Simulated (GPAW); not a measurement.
# N K-edge XANES of wurtzite (GaN)₁₋ₓ(InN)ₓ at x = 0.75, part 2 of 3

Aim: the N K edge in wurtzite (GaN)₁₋ₓ(InN)ₓ at x = 0.75, one member of a composition series.

GPAW 26.7.0; X-ray absorption from dipole matrix elements to empty bands, plane-wave PAW PBE.

So far. Step 3 (The field without a hole): The mesh shows no gap, so the system is treated as a metal and the core electron is put at the Fermi level (neutral cell).

### Step 5. Spectrum with XCH, N atom 2

The holes are 5.6 Å apart. In GPAW the data set carries the hole's charge, so charge=0 means a charged cell and charge=-1 a neutral one. The excited electron is kept in the cell, where it fills the lowest empty states and screens the hole. After the field has converged, empty bands are computed with the density fixed and the dipole matrix elements are summed.

The absorber has 1 Ga at 1.99 Å, 1 In at 2.16 Å and 2 In at 2.17 Å (distorted tetrahedral).

The input, xas.py:

```python
import numpy as np
from ase import Atoms
from ase.parallel import parprint, paropen
from gpaw import GPAW, PW, FermiDirac, Mixer, MixerDif, setup_paths
from gpaw.test import gen
setup_paths.insert(0, '.')
gen('N', name='fch1s', xcname='PBE', corehole=(1, 0, 1), write_xml=True)
from gpaw.mpi import world
world.barrier()

atoms = Atoms('InNInNInNInNGaNInNGaNInN',
    cell=[[6.912, 0, 0],
     [0, 5.985968, 0],
     [0, 0, 5.5735]],
    scaled_positions=[[0.9952365, 0.9998603, 0.0007112],
     [0.9859036, 0.3478953, 0.111864],
     [0.9954887, 0.3379659, 0.499376],
     [0.9985955, 0.9994299, 0.6146211],
     [0.2573066, 0.4995446, 0.0009781],
     [0.2664911, 0.8476198, 0.1120749],
     [0.2555817, 0.8377376, 0.4994957],
     [0.2525737, 0.4990652, 0.6150377],
     [0.506315, 0.9990454, 0.9986811],
     [0.5178254, 0.3184912, 0.1094678],
     [0.506234, 0.3288149, 0.498847],
     [0.5020579, 0.0009185, 0.6450457],
     [0.7458679, 0.4994198, 0.9984589],
     [0.7348753, 0.8186869, 0.1093146],
     [0.7449256, 0.8291773, 0.4986399],
     [0.7489234, 0.5011001, 0.6450546]],
    pbc=True)
atoms.calc = calc = GPAW(legacy_gpaw=True, mode=PW(500, force_complex_dtype=True), xc='PBE', setups={1: 'fch1s'},
    kpts={'size': (3, 3, 3), 'gamma': True}, occupations=FermiDirac(0.1),
    charge=-1, mixer=Mixer(0.1, 5, 50), maxiter=150,
    convergence={'density': 0.0001, 'eigenstates': 1e-6}, txt='scf.txt')
energy = atoms.get_potential_energy() + calc.get_reference_energy()
ef = calc.get_fermi_level()
out = dict(energy=energy, fermi=ef, forces=atoms.get_forces().tolist())
parprint(f'all-electron energy {energy:.4f} eV, Fermi level {ef:.4f} eV')
ev = np.array([[calc.get_eigenvalues(k, s) for k in range(len(calc.get_ibz_k_points()))] for s in range(calc.get_number_of_spins())])
out['homo'], out['lumo'], out['counts'] = ev[ev < ef].max(), ev[ev > ef].min(), sorted(set((ev < ef).sum((0, 2)).tolist()))
out['filled'] = (ev[:, 0] < ef).sum(1).tolist()

from ase.units import Ha
from gpaw.xas import dipole_matrix_elements
nb = int(calc.get_number_of_electrons() / 2) + 119
top, nb = nb, nb + 8 + nb // 12
nscf = calc.fixed_density(kpts={'size': (4, 4, 4), 'gamma': True}, nbands=nb,
    convergence={'bands': top, 'eigenstates': 5e-3}, maxiter=60, txt='nscf.txt')
cell = atoms.cell.array
ops = [cell.T @ U.T @ np.linalg.inv(cell.T) for U in nscf.wfs.kd.symmetry.op_scc]
E = np.arange(-6, 30, 0.1)
fwhm = np.interp(E, [4, 25], [0.9, 3.5])
Y, X, zero, highest = 0, 0, 1e9, 1e9
for spin in range(nscf.get_number_of_spins()):
    wfs = nscf.wfs
    mine = wfs.bd.get_slice()  # this rank's bands
    A = dipole_matrix_elements(wfs.setups[1])
    eps = np.zeros((wfs.kd.nibzkpts, nb))
    d = np.zeros((3, A.shape[1], wfs.kd.nibzkpts, nb), complex)
    for kpt in wfs.kpt_u:
        if kpt.s == spin and 1 in kpt.P_ani:
            eps[kpt.k, mine] = kpt.eps_n * Ha
            d[:, :, kpt.k, mine] = (kpt.weight * wfs.nspins / 2) ** 0.5 * np.inner(A, kpt.P_ani[1])
    world.sum(eps)
    world.sum(d)
    T = np.einsum('amkn,bmkn->abkn', d, d.conj()).real
    T = sum(np.einsum('ai,ijkn,bj->abkn', R, T, R) for R in ops) / len(ops)
    empty = eps > ef
    zero, highest = min(zero, eps[empty].min()), min(highest, eps[:, top - 1].min())
    lines = [(eps, T, empty)] if spin == 0 else lines + [(eps, T, empty)]
for eps, T, empty in lines:
    f = np.einsum('aakn->akn', T).reshape(3, -1)
    x = eps.ravel() - zero
    w = np.interp(x, E, fwhm) / 2.35482
    g = np.exp(-0.5 * ((E[:, None] - x) / w) ** 2) / (w * (2 * np.pi) ** 0.5)
    Y = Y + (f * empty.ravel()) @ g.T
    X = X + (f * ~empty.ravel()) @ g.T
out.update(E=E.round(2).tolist(), xas=Y.tolist(), xes=X.tolist(), zero=zero, valid=highest - zero, nk=len(eps), nb=nb)
for i in range(0, len(E), 10):
    parprint(f'{E[i]:7.2f}', *(f'{v:10.3e}' for v in Y[:, i]))
import json
with paropen('out.json', 'w') as f:
    json.dump(out, f)
```

Launch:

```console
$ OMP_NUM_THREADS=1 mpirun -n 4 gpaw python xas.py
```

Numbers of over 12 decimals in the logs are rounded to 6 here.

The program printed:

```text
Input parameters:
  charge: -1
  convergence: {density: 0.0001,
                eigenstates: 1e-06}
  kpts: {gamma: True,
         size: (3, 3, 3)}
  maxiter: 150
  mixer: {backend: pulay,
          beta: 0.1,
          method: separate,
          nmaxold: 5,
          weight: 50}
  mode: {ecut: 500.0,
         force_complex_dtype: True,
         name: pw}
  occupations: {fixmagmom: False,
                name: fermi-dirac,
                width: 0.1}
  setups: {1: fch1s}
  xc: PBE

Initialize ...

[... PAW data sets ...]

Reference energy: -1077055.374434  # eV

Spin-paired calculation

[... convergence settings ...]
Symmetries present (total): 1
  [... symmetry matrices ...]

27 k-points: 3 x 3 x 3 Monkhorst-Pack grid
14 k-points in the irreducible part of the Brillouin zone
       k-points in crystal coordinates                weights
   0:     0.00000000    0.00000000    0.00000000          1/27
   1:     0.00000000    0.00000000    0.33333333          2/27
   2:     0.00000000    0.33333333   -0.33333333          2/27
   3:     0.00000000    0.33333333    0.00000000          2/27
   4:     0.00000000    0.33333333    0.33333333          2/27
   5:     0.33333333   -0.33333333   -0.33333333          2/27
   6:     0.33333333   -0.33333333    0.00000000          2/27
   7:     0.33333333   -0.33333333    0.33333333          2/27
   8:     0.33333333    0.00000000   -0.33333333          2/27
   9:     0.33333333    0.00000000    0.00000000          2/27
          ...
  13:     0.33333333    0.33333333    0.33333333          2/27

Wave functions: Plane wave expansion
  Cutoff energy: 500.000 eV
  Number of coefficients (min, max): 5831, 5872
  Pulay-stress correction: 0.000000 eV/Ang^3 (de/decut=0.000000)
  Using FFTW library
  Wavefunction extrapolation:
    Improved wavefunction reuse through dual PAW basis

Occupation numbers: Fermi-Dirac:
  width: 0.1000  # eV

Eigensolver
   Davidson(niter=2)

Densities:
  Coarse grid: 36*32*30 grid
  Fine grid: 72*64*60 grid
  Total Charge: 0.000000

Density mixing:
  Method: separate
  Backend: pulay
  Linear mixing parameter: 0.1
  old densities: 5
  Width of damping distribution: 1.1
  Damping of long wavelength oscillations: 50

[... Hamiltonian set-up ...]
Number of atoms: 16
Number of atomic orbitals: 94
Number of bands in calculation: 79
Number of valence electrons: 125
Bands to converge: occupied

... initialized

Initializing position-dependent things.

Density initialized from atomic densities
Creating initial wave functions:
  79 bands from LCAO basis set

     .--------Ga------.
    /|                |
   / |          Ga    |
  /  |                N
 *   |   In     NIn   |
 |   | N              |
 |   |    NIn      In |
 |   .---N-------N----In
 |  /                /
 | /   In  N       N/
 |/                /
 *----------------*

Atomic positions and initial magnetic moments

Positions:
   0 In     6.879075    5.985132    0.003964    ( 0.0000,  0.0000,  0.0000)
   1 N      6.814566    2.082490    0.623474    ( 0.0000,  0.0000,  0.0000)
   2 In     6.880818    2.023053    2.783272    ( 0.0000,  0.0000,  0.0000)
   3 N      6.902292    5.982555    3.425591    ( 0.0000,  0.0000,  0.0000)
   4 In     1.778503    2.990258    0.005451    ( 0.0000,  0.0000,  0.0000)
   5 N      1.841986    5.073825    0.624649    ( 0.0000,  0.0000,  0.0000)
   6 In     1.766581    5.014670    2.783939    ( 0.0000,  0.0000,  0.0000)
[...]
13 N      5.079458    4.900634    0.609265    ( 0.0000,  0.0000,  0.0000)
  14 In     5.148926    4.963429    2.779169    ( 0.0000,  0.0000,  0.0000)
  15 N      5.176559    2.999569    3.595212    ( 0.0000,  0.0000,  0.0000)

Unit cell:
           periodic     x           y           z      points  spacing
  1. axis:    yes    6.912000    0.000000    0.000000    36     0.1920
  2. axis:    yes    0.000000    5.985968    0.000000    32     0.1871
  3. axis:    yes    0.000000    0.000000    5.573500    30     0.1858

  Lengths:   6.912000   5.985968   5.573500
  Angles:   90.000000  90.000000  90.000000

Effective grid spacing dv^(1/3) = 0.1883

iter:   1  -122.049787
iter:   2  -111.648721   -1.03  -0.86
iter:   3  -100.779536   -0.45  -0.97
iter:   4  -100.719895   -2.00  -1.34
iter:   5  -100.942719   -1.85  -1.37
iter:   6  -100.499974   -1.50  -1.78
iter:   7  -100.353962   -2.46  -1.99
iter:   8  -100.345564   -3.33  -2.44
iter:   9  -100.340813c  -3.92  -2.50
iter:  10  -100.340920c  -3.85  -2.84
iter:  11  -100.340153c  -4.65  -3.07
iter:  12  -100.340136c  -5.77  -3.34
iter:  13  -100.340138c  -5.53  -3.43
iter:  14  -100.340118c  -6.68c -3.87
iter:  15  -100.340109c  -6.70c -3.99
iter:  16  -100.340111c  -7.58c -4.42c

Converged after 16 iterations.

Dipole moment: (10.781071, 5.683305, -7.196970) |e|*Ang

Energy contributions relative to reference atoms: (reference = -1077055.374434)

Kinetic:       +223.450914
Potential:     -199.061158
External:        +0.000000
XC:            -124.666389
Entropy (-ST):   -0.061447
Local:           -0.032755
SIC:             +0.000000
--------------------------
Free energy:   -100.370835
Extrapolated:  -100.340111

Showing only first 2 kpts
 Kpt  Band  Eigenvalues  Occupancy
  0    60      6.39593    2.00000
  0    61      6.58503    2.00000
  0    62      6.60715    2.00000
  0    63      9.44440    0.00278

  1    60      6.44838    2.00000
  1    61      6.46260    2.00000
  1    62      8.20586    1.99402
[...]
Fermi level: 8.78678

No gap
No difference between direct/indirect transitions

Forces in eV/Ang:
  0 In    0.11179   -0.89767   -0.24711
  1 N    -0.40171    0.17980   -0.14767
  2 In    0.14522   -0.06503    0.74800
  3 N    -0.07258    0.29740   -0.00304
  4 In    0.82165    0.43988   -0.25464
  5 N    -0.17963    0.06827    0.00193
  6 In    0.09419    0.08124   -0.01823
[...]
13 N     0.22413   -0.17533    0.02709
 14 In   -0.09567    0.11521    0.04061
 15 N     0.29039   -0.14591    0.15328
Scalar-relativistic atomic PBE calculation for N (Nitrogen, Z=7)
Core hole in 1s state (1s occupation: 1.0)
300 radial gridpoints.
|------------------------------------------------|
|------------------------------------------------|
[... the atom generator's iteration count ...]

Energy contributions:
-------------------------
Kinetic:      +38.893141
XC:            -4.740592
Potential:    -73.160590
-------------------------
Total:        -39.008042

state      eigenvalue         ekin         rmax
-----------------------------------------------
1s^1.0 :   -16.784323    23.680985        0.144
2s^2.0 :    -1.344151     3.188451        0.910
2p^3.0 :    -0.921356     2.945085        0.787
-----------------------------------------------
(units: Bohr and Hartree)

Generating PAW setup
Kinetic energy of the core from tauc = 23.696066
Cutoffs:
rc(s)=1.140
rc(p)=1.000
rc(d)=1.090
rc(vbar)=1.120
rc(comp)=1.090
rc(nct)=1.140

Kinetic energy of the core states: 23.680985
Charge: 1.0
Core electrons: 1.0
Valence electrons: 5.0
Pseudo-core charge: 0.003697
Shape function alpha=8.417
Pseudo-electron charge 4.916039
state    eigenvalue         norm
--------------------------------
2s(2) :    -1.344151     1.101188
*s    :    -0.344151
2p(3) :    -0.921356     0.903322
*p    :     0.078644
*d    :     0.000000
--------------------------------

Diagonalizing with gridspacing h=0.050

state   all-electron     PAW
-------------------------------
2s:      -1.344151    -1.345632
2p:      -0.921356    -0.925433
*d:                   -0.065555
*f:                   -0.013847
-------------------------------
all-electron energy -1077155.7145 eV, Fermi level 8.7868 eV
[...]
27.00  5.720e-05  6.140e-05  7.544e-05
  28.00  5.439e-05  6.014e-05  7.196e-05
  29.00  5.488e-05  6.199e-05  7.060e-05
```

The job ended after 2.7 min (4 MPI ranks of Intel Xeon Platinum 8488C (Sapphire Rapids), shared host; peak memory 0.64 GiB).

The N K spectrum, N atom 2, excited-electron core hole (neutral cell) (energy from the lowest empty level; intensity scaled to a mean of 1 over the first 20 eV):

| E (eV) | isotropic | ε ∥ x | ε ∥ y | ε ∥ z |
| --- | --- | --- | --- | --- |
| -2.0 | 0.00 | 0.00 | 0.00 | 0.00 |
| -1.0 | 0.00 | 0.00 | 0.00 | 0.00 |
| 0.0 | 0.37 | 0.43 | 0.43 | 0.25 |
| 1.0 | 1.56 | 1.55 | 1.58 | 1.53 |
| 2.0 | 1.71 | 1.46 | 1.89 | 1.80 |
| 3.0 | 2.50 | 2.39 | 2.97 | 2.15 |
| 4.0 | 2.59 | 3.44 | 2.14 | 2.19 |
| 5.0 | 1.22 | 1.19 | 0.99 | 1.48 |
| 6.0 | 1.17 | 0.75 | 0.83 | 1.93 |
| 7.0 | 0.80 | 0.81 | 0.82 | 0.77 |
| 8.0 | 0.91 | 1.16 | 1.08 | 0.48 |
| 9.0 | 0.84 | 1.07 | 1.02 | 0.42 |
| 10.0 | 0.55 | 0.58 | 0.60 | 0.47 |
| 11.0 | 0.38 | 0.31 | 0.32 | 0.52 |
| 12.0 | 0.33 | 0.24 | 0.24 | 0.51 |
| 13.0 | 0.37 | 0.31 | 0.29 | 0.52 |
| 14.0 | 0.46 | 0.43 | 0.39 | 0.56 |
| 15.0 | 0.57 | 0.55 | 0.49 | 0.66 |
| 16.0 | 0.68 | 0.71 | 0.62 | 0.71 |
| 17.0 | 0.76 | 0.88 | 0.76 | 0.63 |
| 18.0 | 0.85 | 1.06 | 0.95 | 0.54 |
| 19.0 | 0.96 | 1.18 | 1.12 | 0.59 |
| 20.0 | 1.03 | 1.15 | 1.14 | 0.79 |
| 21.0 | 1.03 | 1.02 | 1.05 | 1.02 |
| 22.0 | 0.95 | 0.86 | 0.90 | 1.08 |
| 23.0 | 0.81 | 0.73 | 0.76 | 0.94 |
| 24.0 | 0.68 | 0.64 | 0.65 | 0.76 |
| 25.0 | 0.61 | 0.57 | 0.58 | 0.67 |
| 26.0 | 0.56 | 0.51 | 0.53 | 0.64 |

Main maxima below 24 eV (height): 3.6 eV (2.93), 6.0 eV (1.17), 8.1 eV (0.91) and 20.5 eV (1.04). A K edge sees empty p states on the absorber.

The total-energy difference is 405.06 eV. One term is added: -7.82 eV, since the hole is spin-paired here and a spin-polarised one costs that much less in the free atom (computed apart). The photon energy is then 397.24 eV. The functional leaves an error of a few eV in such absolute values.

### Step 6. Reference energy of the cell

The absorbing element, whose data set is made anew, changes for the next run, so it gets a reference energy of its own.

The input, scf.py:

```python
import numpy as np
from ase import Atoms
from ase.parallel import parprint, paropen
from gpaw import GPAW, PW, FermiDirac, Mixer, MixerDif, setup_paths
from gpaw.test import gen
setup_paths.insert(0, '.')
gen('Ga', name='nch1s', xcname='PBE', corehole=(1, 0, 0), write_xml=True)
from gpaw.mpi import world
world.barrier()

atoms = Atoms('InNInNInNInNGaNInNGaNInN',
    cell=[[6.912, 0, 0],
     [0, 5.985968, 0],
     [0, 0, 5.5735]],
    scaled_positions=[[0.9952365, 0.9998603, 0.0007112],
     [0.9859036, 0.3478953, 0.111864],
     [0.9954887, 0.3379659, 0.499376],
     [0.9985955, 0.9994299, 0.6146211],
     [0.2573066, 0.4995446, 0.0009781],
     [0.2664911, 0.8476198, 0.1120749],
     [0.2555817, 0.8377376, 0.4994957],
     [0.2525737, 0.4990652, 0.6150377],
     [0.506315, 0.9990454, 0.9986811],
     [0.5178254, 0.3184912, 0.1094678],
     [0.506234, 0.3288149, 0.498847],
     [0.5020579, 0.0009185, 0.6450457],
     [0.7458679, 0.4994198, 0.9984589],
     [0.7348753, 0.8186869, 0.1093146],
     [0.7449256, 0.8291773, 0.4986399],
     [0.7489234, 0.5011001, 0.6450546]],
    pbc=True)
atoms.calc = calc = GPAW(legacy_gpaw=True, mode=PW(500, force_complex_dtype=True), xc='PBE', setups={8: 'nch1s'},
    kpts={'size': (3, 3, 3), 'gamma': True}, occupations=FermiDirac(0.1),
    charge=0, mixer=Mixer(0.1, 5, 50), maxiter=150,
    convergence={'density': 0.0001, 'eigenstates': 1e-6}, txt='scf.txt')
energy = atoms.get_potential_energy() + calc.get_reference_energy()
ef = calc.get_fermi_level()
out = dict(energy=energy, fermi=ef, forces=atoms.get_forces().tolist())
parprint(f'all-electron energy {energy:.4f} eV, Fermi level {ef:.4f} eV')
ev = np.array([[calc.get_eigenvalues(k, s) for k in range(len(calc.get_ibz_k_points()))] for s in range(calc.get_number_of_spins())])
out['homo'], out['lumo'], out['counts'] = ev[ev < ef].max(), ev[ev > ef].min(), sorted(set((ev < ef).sum((0, 2)).tolist()))
out['filled'] = (ev[:, 0] < ef).sum(1).tolist()
import json
with paropen('out.json', 'w') as f:
    json.dump(out, f)
```

Launch:

```console
$ OMP_NUM_THREADS=1 mpirun -n 4 gpaw python scf.py
```

The program printed:

```text
Input parameters:
  convergence: {density: 0.0001,
                eigenstates: 1e-06}
  kpts: {gamma: True,
         size: (3, 3, 3)}
  maxiter: 150
  mixer: {backend: pulay,
          beta: 0.1,
          method: separate,
          nmaxold: 5,
          weight: 50}
  mode: {ecut: 500.0,
         force_complex_dtype: True,
         name: pw}
  occupations: {fixmagmom: False,
                name: fermi-dirac,
[...]
4s(2) :    -0.328732     1.135119
*s    :     0.671268
4p(1) :    -0.094810     1.011555
*p    :     0.905190
*d    :     0.000000
--------------------------------

Diagonalizing with gridspacing h=0.050

state   all-electron     PAW
-------------------------------
4s:      -0.328732    -0.328886
4p:      -0.094810    -0.094897
*d:                    0.028969
*f:                    0.063419
-------------------------------
all-electron energy -1077560.7767 eV, Fermi level 6.7622 eV
[key lines of the parts left out:]
Converged after 14 iterations.
Dipole moment: (9.952451, 5.755829, -7.275864) |e|*Ang
Free energy:    -85.155267
Fermi level: 6.76224
```

Elapsed: 36 s, on 4 MPI ranks; peak memory 0.33 GiB; 2.4 min of CPU time.

Reference energy: -1077560.777 eV with the cores included.

(Continued in part 3 of 3.)

[Banner, clock and machine lines of the logs are left out without a mark of their own.]

[Logs are printed without paths, hosts, clocks, repeated set-up lines and the standing remarks that a program may print on its own settings, such as how far it seeks lower states.]

[Hosts, paths, dates, database ids (printed as entryN), source tags and the programs' standing remarks are cut or masked in the printed files.]

[Lists of maxima count a maximum above −3 eV only where it reaches 4 % of the highest in the window and stands out from its surroundings by 2 % of it (1.5 % where it reaches 55 %); shoulders and weaker maxima are passed over, and of the rest the first, up to two pre-edge ones and the few strongest are named.]
